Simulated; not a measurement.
# A BP sheet with a substitutional Al in every 18 sites: bands and core levels, part 4 of 6

Aim: core-level components, unfolded bands and work function of a BP sheet with a substitutional Al in every 18 sites.

DFT, PBE, plane-wave PAW, default files, scalar-relativistic.

So far, gap on the k-mesh (eV): step 2 (the plain sheet) 0.894.

In doubt: the core-hole state may not be the lowest (step 5), which bears on core levels.

### 4. Bands, DOS and potential (continued)

From the valence-band maximum. Table of planar mean, electrostatic potential by z:

z (Å), planar mean, electrostatic potential (eV) and a bar from the least value:
```
      0.0        4.9 ##############################
      0.5        4.9 ##############################
      1.0        4.9 ##############################
      1.5        4.9 ##############################
      2.0        4.9 ##############################
      2.5        4.9 ##############################
      3.0        4.9 ##############################
      3.5        4.9 ##############################
      4.0        4.9 ##############################
      4.5        4.9 ##############################
      5.0        4.8 ##############################
      5.5        4.1 #############################
      6.0        1.6 #########################
      6.5       -7.7 #############
      7.0      -17.4 
      7.5      -10.8 #########
      8.0        0.0 #######################
      8.5        3.8 ############################
      9.0        4.7 ##############################
      9.5        4.9 ##############################
     10.0        4.9 ##############################
     10.5        4.9 ##############################
     11.0        4.9 ##############################
     11.5        4.9 ##############################
     12.0        4.9 ##############################
     12.5        4.9 ##############################
     13.0        4.9 ##############################
     13.5        4.9 ##############################
     14.0        4.9 ##############################
```

The intensity has structure finer than the step of the table below, so its rows give means over 1 eV, whole bins alone (the curve runs from -15.4 to 1.41 eV). Peaks (eV: height): Al K-beta -0.5: 99.9; Al K-beta, E along x -12.0: 16.5, -0.6: 119; Al K-beta, E along y -0.5: 146; Al K-beta, E along z -1.1: 45.6; Al L2,3 -6.1: 64.4, -5.4: 70.3, -3.5: 92.5, -2.7: 98.0.

Shapes are the site's partial DOS without matrix elements, which overweights lines from ligand s bands. Intensity against emission energy less the core level's binding energy, zero at the valence-band maximum; means over each step; 7 of 14 lines; values in % of the unpolarised maximum:

| emission energy less the core level's binding energy (eV) | Al K-beta | Al K-beta, E along x | Al K-beta, E along y | Al K-beta, E along z | Al L2,3 | B K | B K, E along x |
| --- | --- | --- | --- | --- | --- | --- | --- |
| -14 | 1.64 | 2.36 | 2.44 | 0.103 | 0.974 | 0.552 | 0.800 |
| -13 | 7.21 | 10.6 | 10.7 | 0.312 | 6.04 | 8.21 | 12.3 |
| -12 | 10.4 | 15.3 | 15.4 | 0.495 | 6.32 | 19.5 | 29.0 |
| -11 | 6.74 | 9.81 | 9.98 | 0.433 | 3.72 | 35.4 | 52.6 |
| -10 | 1.66 | 2.35 | 2.44 | 0.198 | 0.0862 | 5.17 | 7.59 |
| -9 | 1.43 | 2.02 | 2.05 | 0.223 | 0.712 | 0.508 | 0.716 |
| -8 | 7.80 | 11.4 | 11.3 | 0.727 | 34.0 | 9.66 | 14.4 |
| -7 | 13.2 | 18.9 | 19.4 | 1.21 | 23.5 | 14.5 | 21.5 |
| -6 | 9.50 | 13.4 | 14.0 | 1.15 | 32.3 | 21.1 | 31.2 |
| -5 | 13.1 | 18.0 | 19.2 | 2.00 | 32.9 | 40.4 | 59.1 |
| -4 | 10.7 | 12.1 | 12.0 | 7.94 | 51.5 | 67.6 | 76.3 |
| -3 | 18.2 | 19.0 | 17.9 | 17.7 | 66.8 | 81.4 | 79.5 |
| -2 | 22.1 | 24.0 | 22.6 | 19.9 | 10.0 | 48.8 | 29.4 |
| -1 | 75.6 | 91.8 | 95.8 | 39.2 | 3.40 | 51.9 | 40.3 |
| 0 | 45.6 | 48.5 | 71.8 | 16.4 | 0.427 | 20.3 | 23.7 |

Sums over each group's atoms; left-over states aren't shared out by site. Site centres, by row:

| group | element | shell | occupied states | centre of occupied part (eV) | centre up to the window's top (eV) |
| --- | --- | --- | --- | --- | --- |
| centre | Al | 3s | 0.7389 | -5.292 | -2.89 |
| centre | Al | 3p | 1.406 | -3.28 | 0.08495 |
| centre | B | 2s | 2.766 | -7.895 | -5.602 |
| centre | B | 2p | 8.459 | -3.745 | -1.952 |
| next shell | P | 3s | 6.42 | -10.94 | -7.705 |
| next shell | P | 3p | 19.38 | -4.209 | -2.829 |
| far | B | 2s | 5.404 | -9.077 | -6.216 |
| far | B | 2p | 15.91 | -5.08 | -2.474 |
| far | P | 3s | 2.192 | -11.05 | -7.441 |
| far | P | 3p | 6.485 | -4.284 | -2.8 |

Shapes are the site's partial DOS without matrix elements, which overweights lines from ligand s bands. Emission peaks, by row, the first 40 of 87 rows:

| line | energy (eV) | height (%) |
| --- | --- | --- |
| Al K-beta | -11.96 | 11.25 |
| Al K-beta | -10.91 | 7.527 |
| Al K-beta | -7.165 | 15.93 |
| Al K-beta | -6.065 | 10.22 |
| Al K-beta | -5.215 | 15.47 |
| Al K-beta | -2.415 | 20.52 |
| Al K-beta | -0.5147 | 100 |
| Al K-beta, E along x | -11.96 | 16.5 |
| Al K-beta, E along x | -10.91 | 10.95 |
| Al K-beta, E along x | -7.165 | 22.94 |
| Al K-beta, E along x | -6.065 | 14.35 |
| Al K-beta, E along x | -5.215 | 21.58 |
| Al K-beta, E along x | -2.415 | 20.92 |
| Al K-beta, E along x | -0.5647 | 119.7 |
| Al K-beta, E along y | -13.16 | 11.14 |
| Al K-beta, E along y | -11.91 | 16.71 |
| Al K-beta, E along y | -10.91 | 11.14 |
| Al K-beta, E along y | -7.165 | 23.48 |
| Al K-beta, E along y | -6.065 | 15.11 |
| Al K-beta, E along y | -5.215 | 23.08 |
| Al K-beta, E along y | -2.415 | 20.77 |
| Al K-beta, E along y | -0.4647 | 147.7 |
| Al K-beta, E along z | -2.915 | 20.05 |
| Al K-beta, E along z | -2.465 | 19.92 |
| Al K-beta, E along z | -1.115 | 45.9 |
| Al L2,3 | -8.165 | 54.51 |
| Al L2,3 | -7.315 | 39.88 |
| Al L2,3 | -6.115 | 67.4 |
| Al L2,3 | -5.365 | 71.5 |
| Al L2,3 | -4.815 | 25.69 |
| Al L2,3 | -3.765 | 93.06 |
| Al L2,3 | -3.465 | 94.6 |
| Al L2,3 | -2.715 | 100 |
| B K | -10.86 | 50.27 |
| B K | -6.115 | 28.98 |
| B K | -5.365 | 46.69 |
| B K | -4.815 | 46.4 |
| B K | -3.465 | 100 |
| B K | -2.465 | 78.43 |
| B K | -1.115 | 62.49 |

The spectra weight each projected shell by its atomic cross section (Dirac–Hartree–Slater) and angular factor, for unpolarised light with the analyser at 54.7° from the beam. Broadening, on top of any smearing of the DOS itself: a Gaussian of 0.6 eV and a Lorentzian of 0.2 eV plus 0 times the binding energy (full widths), Fermi edge at 300 K. Each atom is damped by exp[−depth/(λ cos θ)], θ = 0° from the normal, λ from the universal curve. Curves are cut 10 eV under the photon energy, above any shell that the free atom's threshold puts out of reach, or at the lower edge of the window: 11.2 eV at 21.2 eV, 15.4 eV at 150 eV, 15.4 eV at 1486.7 eV, 15.4 eV at 5950 eV and 15.4 eV at 9251.7 eV. Dipole terms alone, which is rough above 3 keV; no background, satellites or final-state effects.

Share of each shell in the spectrum's area (%), by photon energy:

```csv
shell,21.2 eV,150 eV,1486.7 eV,5950 eV,9251.7 eV
Al 3s,0.2,0.8,2.1,2.7,2.8
B 2s,8.6,16.6,9.6,6.2,5.4
B 2p,70.8,7.5,0.5,0.1,0.0
P 3s,0.6,18.9,53.3,76.9,81.8
P 3p,19.7,55.1,34.0,13.9,9.8
```

Cross sections used, in Mb an electron:

```csv
shell,21.2 eV,150 eV,1486.7 eV,5950 eV,9251.7 eV
Al 3s,0.15,0.028,3.5e-4,1.0e-5,2.9e-6
B 2s,0.80,0.050,1.4e-4,2.1e-6,5.0e-7
B 2p,1.6,0.0076,2.4e-6,9.2e-9,1.4e-9
P 3s,0.075,0.054,7.5e-4,2.4e-5,7.2e-6
P 3p,0.40,0.052,1.6e-4,1.5e-6,2.9e-7
```

The largest force component on a free atom is 0.010 eV/Å, so the atoms are at rest for these settings too. The starting moments died away, so the state found is non-magnetic.

### 5. Core levels by total-energy differences

XPS shifts tell sites apart. Each chosen atom gets a core hole in a self-consistent pass of its own.

Input file input.yaml:

```yaml
crystal:
  lattice:
    - [9.63, 0.0, 0.0]
    - [-4.815, 8.3398246384, 0.0]
    - [0.0, 0.0, 14.6284496723]
  atoms:
    - { symbol: Al_h, position: [0.5564012748, 0.7794189893, 0.4819887555], spin: 0.3 }
    - { symbol: B, position: [0.7771943972, 0.2213608386, 0.4832257179] }
    - { symbol: P, position: [0.8916686521, 0.1122716159, 0.4977315392] }
    - { symbol: P, position: [0.5527255171, 0.4408262231, 0.4900913672] }
    - { symbol: B, position: [0.1128677869, 0.557093516, 0.4745609083] }
    - { symbol: P, position: [0.8926452304, 0.781262196, 0.5016242821] }
    - { symbol: B, position: [0.1106480183, 0.8885076512, 0.4830222687] }
    - { symbol: P_h, position: [0.2214535676, 0.78136069, 0.4642238579] }
    - { symbol: B, position: [0.7923969725, 0.8973286014, 0.5107964942], spin: 0.3 }
    - { symbol: B, position: [0.7772414218, 0.5570976591, 0.4903235174] }
    - { symbol: B, position: [0.4378280267, 0.8976119073, 0.4559701112], spin: 0.3 }
    - { symbol: B_h, position: [0.4362320443, 0.5392641803, 0.4804225309], spin: 0.3 }
    - { symbol: P_h, position: [0.2220220717, 0.1111818479, 0.4828575793] }
    - { symbol: B, position: [0.4447792897, 0.2222164066, 0.4796004326] }
    - { symbol: P, position: [0.220911474, 0.440610818, 0.4728974433] }
    - { symbol: P, position: [0.5535849471, 0.1122630267, 0.4694498234] }
    - { symbol: P, position: [0.8893575158, 0.4455986492, 0.4828674671] }
    - { symbol: B_h, position: [0.1103031311, 0.2222332693, 0.4858078758] }
magnetization:
  spin_polarized: true
kpoints:
  mp_grid: { grid: [6, 6, 1] }
scf:
  occupations: { method: fermi_dirac, width: 0.03 }
  n_extra_bands: 14
hamiltonian:
  xc: pbe
  pseudopotentials: { kind: paw }
output:
  forces: true
  write_potential: true
  volumetric_format: []
  core_levels:
    shells: { Al_h: "2p", B_h: "1s", P_h: "2p" }
    counted_from: conduction_bottom
efield:
  axis: 3
  dipole_correction: true
```

On the command line:

```sh
> dft run input.yaml --threads 4 --pin off --max-ram 12288MiB --backend cpu --events-out ev --progress --plain --runs-dir out
```

Numbers of over 12 decimals in the logs are rounded to 6 here.

Log:

```text
[...]
Crystal: 18 atoms, lattice volume = 1174.848 Å³
Basis set: ecut = 420 eV, 22927 PW (Γ), exchange–correlation on 144×144×200 points (8 copies of the dense FFT grid, shifted against one another)
Bands: 49, of which v1, the nominal top of the filled ones, is band 35 counted from 1 (34 counted from 0)
Symmetry: 1 space group operations
k-points: 20 of 36 (time reversal used)
[...]
Starting moments: Σ|m| = 1.2 μB on 4 of 18 sites
[...]
SCF iter   1: F=—  HF=-7993.140890 eV  |F-HF|=—  |Δ(HF+E_count)|=         —  Δρ=2.22e-2 (↑2.07e-2 ↓2.22e-2)  dr2=2.94e1  dr2_m=4.10e-2  M=0.106 μB ∫|m|=0.358 μB  β_m=0.30  ethr=3.10e-3  p=0.000 e·Å  D=6.51e-9 V/Å  ΔV_dip=-0.00 eV  dr2_dipole=1.82e-6  V_vac-E_F(+/−)=7.29/7.29 eV  ⟨swp⟩=10.6  Hψ=12625  notcnv=0  defer=12
[...]
SCF iter  17: F=-7983.430201 eV  HF=-7983.430201 eV  |F-HF|=1.38e-10  |Δ(HF+E_count)|=   1.12e-9  Δρ=7.09e-8 (↑7.09e-8 ↓6.77e-8)  dr2=2.24e-11  dr2_m=4.80e-11  M=-0.000 μB ∫|m|=0.000 μB  ethr=1.00e-12  p=-0.002 e·Å  D=-2.33e-4 V/Å  ΔV_dip=0.00 eV  dr2_dipole=4.69e-17  V_vac-E_F(+/−)=4.81/4.81 eV  ⟨swp⟩=6.3  Hψ=11194  notcnv=0
SCF 1 converged in 17 iterations: F = -7983.430201 eV  dr2 = 2.24e-11
[...]
── core hole 1/5: 2p of Al_h 0 ──
── 2p of Al_h 0: 71.387 eV over the cell without the hole, in 15 iterations ──
── core hole 2/5: 2p of P_h 7 ──
── 2p of P_h 7: 128.955 eV over the cell without the hole, in 11 iterations ──
── core hole 3/5: 1s of B_h 11 ──
── 1s of B_h 11: 186.042 eV over the cell without the hole, in 13 iterations ──
── core hole 4/5: 2p of P_h 12 ──
── 2p of P_h 12: 129.167 eV over the cell without the hole, in 8 iterations ──
── core hole 5/5: 1s of B_h 17 ──
── 1s of B_h 17: 187.180 eV over the cell without the hole, in 14 iterations ──
SCF converged after 17 iterations
Magnetization: -0.0000 μB (35.0000 up, 35.0000 down)
Absolute magnetization: 0.0000 μB (∫|ρ↑−ρ↓|, with the PAW one-centre terms)
[...]
Per-site moments (μB) at R_I (Å): [(1.161818340111002e-7, 0.826229), (9.427577747978568e-7, 0.771421), (-2.360113350966735e-7, 0.744346), (-8.532283054478976e-8, 0.742567), (7.085789889429787e-7, 0.770548), (-2.2063890840013085e-7, 0.746877), (4.6901214024873204e-7, 0.758354), (-1.940891751131497e-7, 0.746718), (-1.3617653017477482e-7, 0.744346), (7.39110332778106e-7, 0.770591), (-1.937896686245528e-7, 0.743659), (-3.397454988285564e-7, 0.742567), (-5.393670424846783e-7, 0.766039), (4.1099222774837556e-7, 0.754736), (-8.404319801324258e-8, 0.742993), (-2.114258886390643e-7, 0.743659), (-9.219597944429895e-7, 0.770548), (4.2727323437568555e-7, 0.755307)]
Free energy (F): -7983.430201 eV
[...]
Internal energy: -7983.429942 eV  (E = F + TS)
E sigma→0 (E₀):  -7983.430072 eV
Entropy (-TS):   -0.000258 eV (-0.014 meV/atom)
Fermi energy:    -2.357700 eV
Dipole field:    D = -0.000233 V/Å  (p = -0.001512 e·Å, saw-weighted, corrected)
Work function:   Φ+ = 4.8144 eV   Φ− = 4.8110 eV
[...]
--- Forces (eV/Å), atoms counted from 1 ---
  atom   1  Al_h     0.00083870    -0.00186483     0.00598111
  atom   2  B        0.00316575     0.00375033    -0.00065014
  atom   3  P       -0.00051545     0.00046231    -0.00893164
  atom   4  P        0.00204759     0.00140245    -0.00157744
  atom   5  B        0.00012368     0.00162367    -0.00057732
  atom   6  P        0.00238885    -0.00469902    -0.00408953
  atom   7  B        0.00203526     0.00135898     0.00340791
  atom   8  P_h     -0.00199803    -0.00652091     0.00277649
  atom   9  B        0.00144118     0.00277099    -0.00275110
  atom  10  B        0.00147729     0.00085595    -0.00219196
  atom  11  B       -0.00248053     0.00145033    -0.00534013
  atom  12  B_h      0.00315767     0.00330831    -0.00343317
  atom  13  P_h      0.00038998    -0.00119317    -0.00054475
  atom  14  B       -0.00160772    -0.00250965     0.00047591
  atom  15  P       -0.00424975    -0.00214988     0.00646933
  atom  16  P       -0.00370617     0.00307043     0.01024108
  atom  17  P       -0.00205803    -0.00136800    -0.00019886
  atom  18  B_h     -0.00045032     0.00025016     0.00093422
  max |Σ_I F_I| component: 1.53e-6 eV/Å
--- Band table (eV; the first three rows and the last of 40) ---
  k-point 0 ↑: bands = [... 31 lower, -3.8013, -2.8002, -2.7109, -2.4930, -1.5435, -1.4805, -1.2365, 0.5252, ... 10 higher]
  k-point 1 ↑: bands = [... 31 lower, -3.6991, -2.9450, -2.8563, -2.6935, -1.7904, -1.3272, -0.9164, 0.1764, ... 10 higher]
  k-point 2 ↑: bands = [... 31 lower, -3.5371, -3.4248, -3.1322, -2.9636, -2.0866, -0.9192, -0.6228, -0.3962, ... 10 higher]
  k-point 19 ↓: bands = [... 31 lower, -3.6930, -3.6753, -3.4818, -2.8965, -2.1575, -0.8497, -0.5387, -0.3852, ... 10 higher]
--- Core levels from the conduction bottom, as differences alone (as output.core_levels.counted_from types it; a hole's nearest image at 9.6 Å) ---
  atom         alike  shell      binding/eV   shift/eV difference/eV images/eV   SCF
  Al_h 0           1     2p               –     +0.000        71.387         –    15
  P_h 7            1     2p               –     +0.000       128.955         –    11
  B_h 11           1     1s               –     +0.000       186.042         –    13
  P_h 12           1     2p               –     +0.212       129.167         –     8
  B_h 17           1     1s               –     +1.138       187.180         –    14
  the dataset of Al_h with a 2p hole: scattering error 0.001 eV (0.004 eV in the local channel); free atom: scalar-relativistic, large and small components
  the two lines of Al_h's 2p: 2p1/2 +0.276 eV and 2p3/2 -0.138 eV off its levels, 1 : 2 in strength
  the dataset of P_h with a 2p hole: scattering error 0.002 eV (0.000 eV in the local channel); free atom: scalar-relativistic, large and small components
  the two lines of P_h's 2p: 2p1/2 +0.581 eV and 2p3/2 -0.291 eV off its levels, 1 : 2 in strength
  the dataset of B_h with a 1s hole: scattering error 0.000 eV (0.000 eV in the local channel); free atom: scalar-relativistic, large and small components
  Al_h 0 2p: stability_check_not_made
  B_h 11 1s: stability_check_not_made
  B_h 17 1s: stability_check_not_made
```

Elapsed: 27 min, on 4 threads of Arm Neoverse V2, shared host; peak memory 3.6 GiB; 1.7 h of CPU time.

Levels are total-energy differences with one electron taken from the core. The electron stays in the lowest empty state, so these are excitation energies, not binding energies. The hole's nearest image is 9.6 Å away.

| atom | region | shell | level (eV) | shift (eV) | potential at nucleus, shift (V) | j lines (eV) | doubts |
| --- | --- | --- | --- | --- | --- | --- | --- |
| Al1 | centre | 2p | 71.39 | - | +0.00 | 71.66 / 71.25 | stability check not made |
| P8 | next shell | 2p | 128.96 | -0.21 | -0.14 | 129.54 / 128.66 | - |
| B12 | centre | 1s | 186.04 | -1.14 | -1.01 | - | stability check not made |
| P13 | far | 2p | 129.17 | +0.00 | +0.00 | 129.75 / 128.88 | - |
| B18 | far | 1s | 187.18 | +0.00 | +0.00 | - | stability check not made |

Levels of p, d and f shells are means over their two j lines, weighted by degeneracy; the splitting comes from the atom's own solve. Shifts count from the last listed atom of each element. With the electron kept in the cell, its attraction to the hole differs by site and enters these shifts. A higher potential at the nucleus binds core electrons more tightly, so that column is a rough initial-state shift.

The P 2p lines of the listed atoms alone (other atoms of the cell aren't counted), as Gaussians 0.5 eV wide, no depth weighting. Table of intensity by P 2p level; read off at these points:

P 2p level (eV), intensity (%) and a bar:
```
   127.60          0 
   127.80          0 
   128.00          0 
   128.20          6 ##
   128.40         31 #########
   128.60         78 #######################
   128.77        100 ##############################
   128.80         99 ##############################
   129.00         65 ####################
   129.20         29 #########
   129.40         33 ##########
   129.60         49 ###############
   129.64         50 ###############
   129.80         41 ############
   130.00         17 #####
   130.20          3 #
   130.40          0 
   130.60          0
```

The B 1s lines of the listed atoms alone (other atoms of the cell aren't counted), as Gaussians 0.3 eV wide, no depth weighting. Intensity against B 1s level; read off at these points:

```csv
B 1s level (eV),intensity (%)
185.40,3.2e-4
185.60,0.246
185.80,16.5
186.00,94.7
186.05,99.8
186.20,46.5
186.40,1.96
186.60,0.0102
186.80,1.19
187.00,36.9
187.17,99.7
187.20,98.7
187.40,22.6
187.60,0.446
187.80,7.4e-4
```

No moment survives the cycle: this start ends non-magnetic.

(Continued in part 5 of 6.)

[Logs are printed without paths, hosts, clocks, repeated set-up lines and the standing remarks that a program may print on its own settings, such as how far it seeks lower states.]

[Hosts, paths, dates, database ids (printed as entryN), source tags and the programs' standing remarks are cut or masked in the printed files.]

[Maps of the electrostatic potential energy from the program leave out the sawtooth potential of an applied field or a dipole correction, so their vacuum need not be flat; work functions include it.]
